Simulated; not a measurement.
# A low-energy model for TiSe2 (1H sheet): bands, U and J

Aim: U, U′ and J for the Ti d shell of TiSe2 (1H sheet).

Program: an electronic-structure code. Level of theory: non-magnetic PBE, then constrained RPA, plane waves, PAW. Results are calculated unless marked as measured.

### 1. Set-up

The cell holds 3 atoms: 1 Ti and 2 Se. Cell: a = 3.493 Å, b = 3.493 Å, c = 30.368 Å, α = 90.0°, β = 90.0°, γ = 120.0°. Vacuum lies along c.

Structure file:

```cif
data_structure
_symmetry_space_group_name_H-M 'P 1'
_symmetry_Int_Tables_number 1
_cell_length_a 3.4932
_cell_length_b 3.4932
_cell_length_c 30.3681
_cell_angle_alpha 90.000
_cell_angle_beta 90.000
_cell_angle_gamma 120.000
_cell_volume 320.91
loop_
_atom_site_label
_atom_site_type_symbol
_atom_site_fract_x
_atom_site_fract_y
_atom_site_fract_z
_atom_site_occupancy
Ti1 Ti 0.00000 0.00000 0.31210 1
Se2 Se 0.33333 0.66667 0.36540 1
Se3 Se 0.33333 0.66667 0.25879 1
```

The structure was relaxed with PBE. The structure was generated from a model, not taken from a measurement. The runs that relaxed it are not among those shown. The program's search for lower electronic states was switched off, so nothing shows that the state found is the lowest. The default PAW set here is soft_2. Its files were made with PBE. The Coulomb interaction is cut off across the vacuum.

### 2. PBE bands and orbital weights

This step: DFT, PBE, plane waves, PAW.

Input file input.yaml:

```yaml
crystal:
  lattice:
    - [-3.02516124, 1.74657765, 0.0]
    - [0.0, -3.49315531, 0.0]
    - [0.0, 0.0, 30.36808379]
  atoms:
    - { symbol: Ti, position: [0.0, 0.0, 0.3120989803] }
    - { symbol: Se, position: [0.3333333333, 0.6666666667, 0.3654048264] }
    - { symbol: Se, position: [0.3333333333, 0.6666666667, 0.2587931342] }
  periodic: [true, true, false]
kpoints:
  mp_grid: { grid: [9, 9, 1] }
  band_path:
    path:
      - [0.0, 0.0, 0.0]
      - [0.5, 0.0, 0.0]
      - [0.33333333, 0.33333333, 0.0]
      - [0.0, 0.0, 0.0]
    npoints: 10
hamiltonian:
  xc: pbe
scf:
  occupations: { method: gaussian, width: 0.08 }
  n_extra_bands: 19
  max_iter: 150
  lower_state_search: "off"
output:
  eigenvalues: true
  forces: true
  stress: true
  fatbands: true
  write_density: true
  write_potential: true
  elf: true
  volumetric_format: npy
```

Started as:

```bash
> dft run input.yaml --threads 8 --pin off --max-ram 14745MiB --backend cpu --events-out ev --progress --plain --runs-dir out
```

Numbers of over 12 decimals in the logs are rounded to 6 here.

Log:

```text
scf.n_extra_bands = 19 over 22 filled bands (N_el = 44.0): the run solves 41 bands
Engine: dft, aarch64-unknown-linux-gnu
Pseudopotentials: kind: paw
Pseudopotential: Ti, paw, valence charge 12, recommended cutoff 420 eV (normal), Ti.paw
Pseudopotential: Se, paw, valence charge 16, recommended cutoff 420 eV (normal), Se.paw
Functional definition: PBE
  parameter kappa = 0.804
  parameter beta = 0.066725
  exchange = pbe_x(kappa = kappa, mu = beta*pi^2/3)
  correlation = pbe_c(beta = beta)
Crystal: 3 atoms, lattice volume = 320.910 Å³
Basis set: ecut = 420 eV, 6239 PW (Γ), exchange–correlation on 48×48×432 points (8 copies of the dense FFT grid, shifted against one another)
Bands: 41, of which v1, the nominal top of the filled ones, is band 22 counted from 1 (21 counted from 0)
Symmetry: 12 space group operations
Space group: P-6m2 (ITA 187), of the structure as read, at distance tolerance 6.8e-5 Å
k-points: 12 of 81 (time reversal used)
Non-local potential: Ti, projectors of the file, l = 0: 3, l = 1: 2, l = 2: 3, l = 3: 1
Non-local potential: Se, projectors of the file, l = 0: 2, l = 1: 2, l = 2: 3, l = 3: 1
PAW form: soft (Blöchl's): semilocal exchange-correlation on the pseudo side does not see the compensation charge
PAW one-centre angular grid: Ti, 590 points (default); XC on 64 Gauss nodes
PAW one-centre angular grid: Se, 590 points (default); XC on 64 Gauss nodes
Initial density: superposition of atomic densities (neutral atoms: chi_scale 0, normalization atom), corrected by the library's trained network
Initial wavefunctions: pseudopotential atomic-orbital guess
Functional: x = pbe(κ = 0.804, μ = 0.219515), c = pbe(β = 0.066725)
SCF iter   1: F=—  HF=-13440.837386 eV  |F-HF|=—  |Δ(HF+E_count)|=         —  Δρ=2.95e-3  dr2=5.26e-2  ethr=1.77e-3  ⟨swp⟩=9.7  Hψ=3096  notcnv=0  defer=72
preconditioner: auto → Resta (q_TF=auto, 1.959 Å⁻¹)  ε∞=1.5  [insulator: Δε(μ)=0.639 eV  Ē_g=11.989 eV  σ=0.080 eV  W_gap=1.00  n_scr=18 (ndim 8)  ℏωp=8.3 eV  f_vac=0.771  D(μ)=0.00/eV (n_scr^D=0)  ε∞_Penn≈1.5  vacuum switching on, ρ_ref=1.0e-2 e/Å³]
SCF iter   2: F=—  HF=-13440.856738 eV  |F-HF|=—  |Δ(HF+E_count)|=   1.94e-2  Δρ=5.87e-3  dr2=2.51e-1  ethr=1.19e-4  ⟨swp⟩=2.9  Hψ=796  notcnv=0  defer=165
SCF iter   3: F=—  HF=-13440.833905 eV  |F-HF|=—  |Δ(HF+E_count)|=   2.28e-2  Δρ=1.78e-3  dr2=1.89e-2  ethr=1.19e-4  ⟨swp⟩=2.8  Hψ=551  notcnv=0  defer=165
SCF iter   4: F=—  HF=-13440.833198 eV  |F-HF|=—  |Δ(HF+E_count)|=   7.08e-4  Δρ=4.32e-4  dr2=6.64e-4  ethr=4.29e-5  ⟨swp⟩=1.8  Hψ=411  notcnv=0  defer=165
SCF iter   5: F=—  HF=-13440.833535 eV  |F-HF|=—  |Δ(HF+E_count)|=   3.37e-4  Δρ=1.09e-4  dr2=1.96e-5  ethr=1.51e-6  ⟨swp⟩=2.4  Hψ=493  notcnv=0  defer=165
SCF iter   6: F=—  HF=-13440.833630 eV  |F-HF|=—  |Δ(HF+E_count)|=   9.57e-5  Δρ=2.10e-5  dr2=1.25e-6  ethr=4.46e-8  ⟨swp⟩=3.2  Hψ=840  notcnv=0  defer=168
SCF iter   7: F=—  HF=-13440.833629 eV  |F-HF|=—  |Δ(HF+E_count)|=   1.35e-6  Δρ=1.00e-5  dr2=3.31e-7  ethr=2.84e-9  ⟨swp⟩=3.0  Hψ=664  notcnv=0  defer=168
SCF iter   8: F=-13440.833629 eV  HF=-13440.833629 eV  |F-HF|=2.57e-8  |Δ(HF+E_count)|=   5.14e-8  Δρ=1.97e-6  dr2=9.84e-9  ethr=2.27e-10  ⟨swp⟩=29.5  Hψ=5503  notcnv=0
SCF 1 converged in 8 iterations: F = -13440.833629 eV  dr2 = 9.84e-9
  greatest PAW one-centre occupation: 1.000 electrons in one spin orbital (limit 2), on the Se atom at site 1 (counted from 0), in its partial waves of l = 2
NSCF: frozen V_eff on 31 k-points
WARN: The input density's exchange-correlation potential varies sharply where the density is thin. Do not read a vacuum level from v_tot or v_xc, or from such a field of the output density. On a cell that repeats whose density bears no net charge and no dipole along the vacuum's axis use v_es (v_loc + v_h of the components); under efield.dipole_correction with no amplitude use v_es + v_field, which holds any external [...]
SCF converged after 8 iterations
Free energy (F): -13440.833629 eV
Harris-Foulkes:  -13440.833629 eV  (|F-HF|=2.57e-8)
Internal energy: -13440.833629 eV  (E = F + TS)
E sigma→0 (E₀):  -13440.833629 eV
Fermi energy:    -5.870677 eV
--- Per-component energies (eV) ---
  E_band       = -1581.102027
  E_kinetic    = 508.874866
  E_local      = -103648.039611  (includes V_loc(G=0)·N_el)
  E_nonlocal   = -1184.493006
  E_hartree    = 51396.415754
  E_xc         = -306.393745
  E_vxc        = -318.894911  (∫ρ·V_xc dr)
  E_paw        = -4869.256860  (= ΣΔE_a)
  E_vpaw       = 268.612538  (= ΣTr[D̂ρ^β])
  E_aug_tail   = -0.001112  (compensation charges beyond the density's cutoff)
  E_ewald      = 44662.060086
  E_smearing   = -0.000000  (= −TS)
  E_closure    = -0.000000  (closes the sum)
  Σ components = -13440.833629   (vs F -13440.833629, Δ=0.00e0)
--- Forces (eV/Å), atoms counted from 1 ---
  atom   1  Ti    -0.00000000    -0.00000000     0.00000000
  atom   2  Se    -0.00000000    -0.00000000     0.00138608
  atom   3  Se     0.00000000    -0.00000000    -0.00138608
  max |Σ_I F_I| component: 3.47e-17 eV/Å
--- 2D stress c σ (N/m, compression-positive) ---
        0.018200       0.000000       0.000000
        0.000000       0.018200       0.000000
        0.000000       0.000000       0.000000
  P = ½ c Tr σ = 0.0182 N/m
--- Band table (eV; the first three rows and the last of 12) ---
  k-point 0: bands = [... 18 lower, -7.0325, -6.7392, -6.1711, -6.1711, -4.6846, -3.0473, -3.0473, -2.8606, ... 15 higher]
  k-point 1: bands = [... 18 lower, -6.9975, -6.9630, -6.3823, -6.2247, -4.7948, -3.3289, -3.2198, -3.0445, ... 15 higher]
  k-point 2: bands = [... 18 lower, -7.7523, -6.8242, -6.7896, -6.4360, -5.1660, -3.4973, -3.4212, -3.3406, ... 15 higher]
  k-point 11: bands = [... 18 lower, -9.1613, -8.5507, -8.1659, -6.7015, -4.9451, -4.0715, -3.1079, -2.9141, ... 15 higher]
  ° read free of the cell's end (the report's vacuum.weakly_bound_levels)
```

Wall time 10 s (8 threads of Arm Neoverse V1, shared host); peak memory 1 GiB; 76 s of CPU time.

Reading the cycles: dr2 is the Hartree energy of the density residual (eV), the measure of convergence; HF is the Harris–Foulkes estimate of the energy, which meets the free energy F at convergence.

This step gave:

| Quantity | Value |
| --- | --- |
| filled bands | 22 |
| gap | 0.6014 eV |
| valence top at | Γ |
| conduction bottom at | k = (0.400, 0.000, 0.000) |
| least direct gap | 0.9350 eV |

The gap is indirect, with the least direct gap 0.33 eV higher.

Electronic bands along the path, in eV, zero at the Fermi level:

```csv
point,band 19,band 20,band 21,band 22,band 23,band 24,band 25,band 26
Γ,-1.16,-0.87,-0.30,-0.30,1.19,2.82,2.82,3.01
halfway,-2.13,-1.07,-0.87,-0.61,0.60,2.36,2.36,2.61
M,-2.85,-1.62,-0.73,-0.61,0.32,1.99,2.32,3.42
halfway,-2.80,-1.98,-1.84,-0.76,0.67,2.02,2.45,3.16
K,-3.29,-2.68,-2.30,-0.83,0.93,1.80,2.76,2.96
halfway,-2.30,-1.60,-1.18,-0.42,0.55,2.15,2.38,2.49
Γ,-1.16,-0.87,-0.30,-0.30,1.19,2.82,2.82,3.01
```

Of the projections kept (Ti 3d, Se 4p), the largest for each band there; the rest of the weight can lie on other orbitals:

```csv
point,band 19,band 20,band 21,band 22,band 23,band 24,band 25,band 26
Γ,Ti 3d 0.56,Se 4p 0.99,Ti 3d 0.53,Ti 3d 0.53,Ti 3d 0.80,Se 4p 0.53,Se 4p 0.53,Se 4p 0.56
M,Se 4p 0.75,Se 4p 0.55,Se 4p 0.76,Se 4p 0.91,Ti 3d 0.73,Ti 3d 0.94,Ti 3d 0.89,Ti 3d 0.57
K,Se 4p 0.87,Se 4p 0.75,Se 4p 0.97,Se 4p 0.66,Ti 3d 0.90,Ti 3d 0.91,Ti 3d 0.76,Ti 3d 0.62
Γ,Ti 3d 0.56,Se 4p 0.99,Ti 3d 0.53,Ti 3d 0.53,Ti 3d 0.80,Se 4p 0.53,Se 4p 0.53,Se 4p 0.56
```

Valence density in the ca plane at fractional y = 0.667, with atoms of Se within 0.2 Å of it. It is the smooth field of the valence electrons, not physical close to the nuclei.

Ten steps, logarithmic in the rise over the least value, from '0' (0 e/Å³) to '9' (33 e/Å³), each cell a mean:
```
00000000000000000000000111000000000000000000
00000000000000000000000111000000000000000000
00000000000000000001111100111100000000000000
00000000000000000012221101122221000000000000
00000000000000000135642111136642100000000000
00000000000000000258973111259973100000000000
00000000000000000147862111248862100000000000
00000000000000000123432101123431000000000000
00000000000000000011111100111110000000000000
```
Columns run along c (16.0 Å, from fractional 0.02 to 0.55 of the cell), rows up along a (3.5 Å). Atoms in or near the plane, at fractional coordinates: Se at (0.37, 0.33), Se at (0.26, 0.33).

Electrostatic potential energy in the ca plane at fractional y = 0.667, with atoms of Se within 0.2 Å of it. With pseudopotentials it is smooth inside the atoms' cores, unlike the true potential.

Ten even steps from '0' (-24 eV) to '9' (0 eV), each cell a mean:
```
99999999999999999998887545678899999999999999
99999999999999999999887534678999999999999999
99999999999999999988777655677789999999999999
99999999999999999852136777741147999999999999
99999999999999999601202787501203899999999999
99999999999999998404520687304521799999999999
99999999999999998503411687403412799999999999
99999999999999999720004777620015899999999999
99999999999999999976567666765578999999999999
```
Columns run along c (16.0 Å, from fractional 0.02 to 0.55 of the cell; values clipped at the 3rd and 97th percentile), rows up along a (3.5 Å). Atoms in or near the plane, at fractional coordinates: Se at (0.37, 0.33), Se at (0.26, 0.33).

### 3. Constrained RPA: Ti d, bands c1 to c5, 6×6×1 mesh, medium accuracy

Constrained RPA screens the interaction with every transition except those inside the target bands, which a later many-body model would treat itself.

This step: constrained RPA on PBE, plane waves, PAW.

input.yaml, the sections that differ from step 2:

```yaml
kpoints:
  mp_grid: { grid: [9, 9, 1] }
output:
  crpa:
    kmesh: [6, 6, 1]
    target_bands: [c1, c5]
    projections: [{ species: Ti, l: d, shell: 3 }]
  local_orbitals:
    kmesh: [12, 12, 1]
    orbitals: [{ species: Ti, l: d, shell: 3 }]
    window: { bands: [c1, c5] }
    seedname: lo
# crystal, hamiltonian, scf: as in step 2
```

Log:

```text
[...]
Crystal: 3 atoms, lattice volume = 320.910 Å³
Basis set: ecut = 420 eV, 6239 PW (Γ)
Bands: 41, of which v1, the nominal top of the filled ones, is band 22 counted from 1 (21 counted from 0)
Symmetry: 12 space group operations
[...]
k-points: 12 of 81 (time reversal used)
[...]
SCF iter   1: F=—  HF=-13440.837461 eV  |F-HF|=—  |Δ(HF+E_count)|=         —  Δρ=2.95e-3  dr2=5.26e-2  ethr=1.77e-3  ⟨swp⟩=9.7  Hψ=3096  notcnv=0  defer=72
[...]
SCF iter   8: F=-13440.833636 eV  HF=-13440.833636 eV  |F-HF|=1.33e-8  |Δ(HF+E_count)|=   3.31e-8  Δρ=1.91e-6  dr2=9.29e-9  ethr=2.27e-10  ⟨swp⟩=19.2  Hψ=3644  notcnv=0
SCF 1 converged in 8 iterations: F = -13440.833636 eV  dr2 = 9.29e-9
[...]
NSCF: frozen V_eff on 22 k-points
[...]
cRPA screening: q 1/36
cRPA screening: q 2/36
cRPA screening: q 8/36 (q-point 3)
cRPA screening: q 14/36 (q-point 4)
cRPA screening: q 17/36 (q-point 8)
cRPA screening: q 23/36 (q-point 9)
cRPA screening: q 35/36 (q-point 15)
SCF converged after 8 iterations
Free energy (F): -13440.833636 eV
[...]
Internal energy: -13440.833636 eV  (E = F + TS)
E sigma→0 (E₀):  -13440.833636 eV
Fermi energy:    -5.870640 eV
[...]
--- Band table (eV; the first three rows and the last of 12) ---
  k-point 0: bands = [... 18 lower, -7.0325, -6.7392, -6.1711, -6.1711, -4.6845, -3.0473, -3.0473, -2.8606, ... 15 higher]
  k-point 1: bands = [... 18 lower, -6.9975, -6.9629, -6.3823, -6.2246, -4.7947, -3.3289, -3.2198, -3.0445, ... 15 higher]
  k-point 2: bands = [... 18 lower, -7.7523, -6.8242, -6.7896, -6.4360, -5.1660, -3.4973, -3.4211, -3.3406, ... 15 higher]
  k-point 11: bands = [... 18 lower, -9.1613, -8.5507, -8.1658, -6.7015, -4.9451, -4.0714, -3.1078, -2.9140, ... 15 higher]
  the weakly bound empty levels are not read free of the cell's end (no_gap_told)
--- cRPA (band scheme, projected local orbitals): target bands 23..27 (1-based), 5 Wannier function(s), 6×6×1 mesh, 54 bands' worth read of 59 solved, ecut_chi 136.0 eV, v(q+G=0) probe_charge, pair densities all_electron ---
  χ-basis size per q: N_G = 1125..1191
  window electrons = 0.0000, filled by tetrahedron_uncorrected; constrained ε̄⁻¹(q = 0, 0) head = 0.412242; min gauge Gram eig = 0.4263
  Kanamori averages over each shell's own Wannier functions (sites counted from 0, functions from 1):
    Site 0, 3D, 5 of 5 d orbitals (Wannier functions 1, 2, 3, 4, 5; wannier90's mr 1, 2, 3, 4, 5):
      screened: U = 2.0131 eV, U' = 1.4606 eV, J = 0.2545 eV
      screened d-shell averages: U_bar = F0 = 1.5711 eV, J_bar = 0.3650 eV
      screened, to within: U = 3.3e-3 eV, U' = 3.3e-3 eV, J = 5.2e-4 eV
      screened d-shell averages, to within: U_bar = 2.3e-3 eV, J_bar = 7.6e-4 eV
      bare: V = 12.2026 eV, V' = 11.3476 eV, J = 0.3849 eV
      bare d-shell averages: V_bar = F0 = 11.5186 eV, J_bar = 0.5560 eV
  Hermiticity witness max|P − P†| over intra, direct and exchange elements: 2.31e-14 eV (screened), 1.78e-15 eV (bare)
  Reality witness max|Im| over intra, direct and exchange elements: 1.03e-9 eV (screened), 1.71e-16 eV (bare)
```

The job ended after 2.9 min (8 threads; peak memory 2.8 GiB; 22 min of CPU time).

Numbers from this step:

| Property | Result |
| --- | --- |
| U | 2.013 eV |
| U prime (inter-orbital) | 1.461 eV |
| J | 0.2545 eV |
| bare V | 12.20 eV |
| bare J | 0.3849 eV |
| stated bound on U | 0.003240 eV |
| U over bare V | 0.1650 |
| electrons in the window | 0 |
| head of the constrained inverse dielectric matrix | 0.4122 |
| least eigenvalue of the projection's overlap | 0.4263 |
| target functions | 5 |
| bands in the sums | 54 |
| r.m.s. miss of the model bands | 0.001223 eV |
| width of the target bands | 3.391 eV |
| weight of the projected orbitals in the window | 0.6828 |

On the Ti d shell, screening brings the on-site interaction from 12.2 eV down to U = 2.01 eV.

Kanamori averages over each shell's functions. Crpa shells, by row:

```csv
site,element,shell,orbitals,U (eV),U' (eV),J (eV),bare V (eV),bare V' (eV),bare J (eV),bound on U (eV)
1,Ti,3D,5,2.013,1.461,0.2545,12.2,11.35,0.3849,0.00324
```

Density-density elements U_iijj, eV. U matrix, by row:

```csv
orbital,Ti1 dz2,Ti1 dxz,Ti1 dyz,Ti1 dx2-y2,Ti1 dxy
Ti1 dz2,2.412,1.606,1.606,1.465,1.465
Ti1 dxz,1.606,1.845,1.345,1.382,1.388
Ti1 dyz,1.606,1.345,1.845,1.388,1.382
Ti1 dx2-y2,1.465,1.382,1.388,1.982,1.581
Ti1 dxy,1.465,1.388,1.382,1.581,1.982
```

Exchange elements U_ijji, eV. J matrix, by row:

```csv
orbital,Ti1 dz2,Ti1 dxz,Ti1 dyz,Ti1 dx2-y2,Ti1 dxy
Ti1 dz2,-,0.203,0.203,0.356,0.356
Ti1 dxz,0.203,-,0.25,0.248,0.24
Ti1 dyz,0.203,0.25,-,0.24,0.248
Ti1 dx2-y2,0.356,0.248,0.24,-,0.201
Ti1 dxy,0.356,0.24,0.248,0.201,-
```

Projected local orbitals of the target window. The electronic bands at the labelled points (eV, zero at the Fermi level; # counts the bands kept):

```csv
point,#1,#2,#3,#4
Γ,1.19,2.82,2.82,3.01
halfway,0.60,2.36,2.36,2.61
M,0.32,1.99,2.32,3.42
halfway,0.67,2.02,2.45,3.16
K,0.93,1.80,2.76,2.96
halfway,0.55,2.15,2.38,2.49
Γ,1.19,2.82,2.82,3.01
```

The same for Kohn-Sham, solved directly:

```csv
point,#1,#2,#3,#4
Γ,1.19,2.82,2.82,3.01
M,0.32,1.99,2.32,3.42
K,0.93,1.80,2.76,2.96
Γ,1.19,2.82,2.82,3.01
```

The first set of electronic bands as a text plot (rows in eV, shown from 0.3 to 3.0 only):

```
    2.9 | ****                               **              ***
    2.8 |***        **                  ***    ***         **   *
    2.7 |   ****                      **   **     **       *****
    2.6 |   **  ****                **                   ****
    2.5 |     ****                 *         **     *******
    2.3 |       *******************            ************
    2.2 |           **                                ***
    2.1 |             **                       *******
    2.0 |               *************        **
    1.9 |                            ***   **
    1.8 |                               ***
    1.7 |
    1.6 |
    1.5 |
    1.4 |
    1.2 |*                                                      *
    1.1 | ****                                               ***
    1.0 |     **                                           **
    0.9 |                             *******            **
    0.8 |       **                   *
    0.7 |                          **        **       ***
    0.6 |         **              *            ***  **
    0.5 |           **         ***                **
    0.4 |             *********
         Γ                   M           K                      Γ
```

Onsite levels, by row:

```csv
orbital,level less Fermi level (eV)
Ti1 dz2,1.555
Ti1 dxz,3.182
Ti1 dyz,3.182
Ti1 dx2-y2,1.842
Ti1 dxy,1.842
```

Largest distinct elements between sites. Hoppings, by row:

```csv
from,to,cell,distance (Å),t (eV)
Ti1 dz2,Ti1 dx2-y2,-1 0 0,3.493,0.3083
Ti1 dz2,Ti1 dxy,1 0 0,3.493,-0.3052
Ti1 dx2-y2,Ti1 dxy,1 0 0,3.493,0.2692
Ti1 dz2,Ti1 dxy,0 -1 0,3.493,-0.2289
Ti1 dx2-y2,Ti1 dz2,0 -1 0,3.493,-0.2203
Ti1 dxy,Ti1 dxy,0 -1 0,3.493,0.2105
Ti1 dxy,Ti1 dx2-y2,0 1 0,3.493,-0.1842
Ti1 dyz,Ti1 dxz,2 2 0,6.986,0.1759
Ti1 dx2-y2,Ti1 dx2-y2,-1 -1 0,3.493,0.1614
Ti1 dyz,Ti1 dyz,0 -2 0,6.986,0.127
Ti1 dxy,Ti1 dx2-y2,1 1 0,3.493,0.0992
Ti1 dxz,Ti1 dxz,-1 0 0,3.493,-0.093
```

(Part 1 of 2 ends here.)

[Paths, hosts, dates, memory and timing lines, banners, echoed tables and standing remarks are left out of the program output.]

[Logs are printed without paths, hosts, clocks, repeated set-up lines and the standing remarks that a program may print on its own settings, such as how far it seeks lower states.]

[Runs of the session that timed out or met a known fault of the program may be left out.]

[Hosts, paths, dates, database ids (printed as entryN), source tags and the programs' standing remarks are cut or masked in the printed files.]
